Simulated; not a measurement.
# Calculated records

## Work function of K(110): what the settings cost and change

The cell holds 7 atoms: 7 K. Cell: a = 4.529 Å, b = 4.529 Å, c = 40.189 Å, α = 90.0°, β = 90.0°, γ = 70.5°. Vacuum lies along c.

```
method                                       : plane-wave DFT, PBE, built-in PAW (and 7 further levels or steps)
program                                      : unnamed code
settings of one run                          : metal K, face 110, setting PBE, built-in PAW (420 eV)
cost                                         : 10 runs, 32 min in all on 2 threads of Arm Neoverse N1, shared host (the runs of this entry)
notes                                        : The program’s warnings: xc potential rough in thin density. The ladder’s slabs use the tabulated experimental lattice constant (two decimals; a low-temperature value for the alkali metals).
work function, PBE, built-in PAW (420 eV)      : 2.391 eV
work function, LDA, built-in PAW (420 eV)      : 2.519 eV
work function, RPBE, built-in PAW (420 eV)     : 2.316 eV
work function, r2SCAN, built-in PAW (500 eV)   : 2.382 eV
work function, LDA, norm-conserving (980 eV) : 2.519 eV
work function, PBE, all layers relaxed       : 2.391 eV
```

PBE on the default files gives 2.39 eV, and the settings tried spread the value from 2.32 to 2.52 eV. At one geometry LDA lies 0.13 eV above PBE.

[Logs are printed without paths, hosts, clocks, repeated set-up lines and the standing remarks that a program may print on its own settings, such as how far it seeks lower states.]

[Hosts, paths, dates, database ids (printed as entryN), source tags and the programs' standing remarks are cut or masked in the printed files.]

[Maps of the electrostatic potential energy from the program leave out the sawtooth potential of an applied field or a dipole correction, so their vacuum need not be flat; planar profiles and work functions include it.]
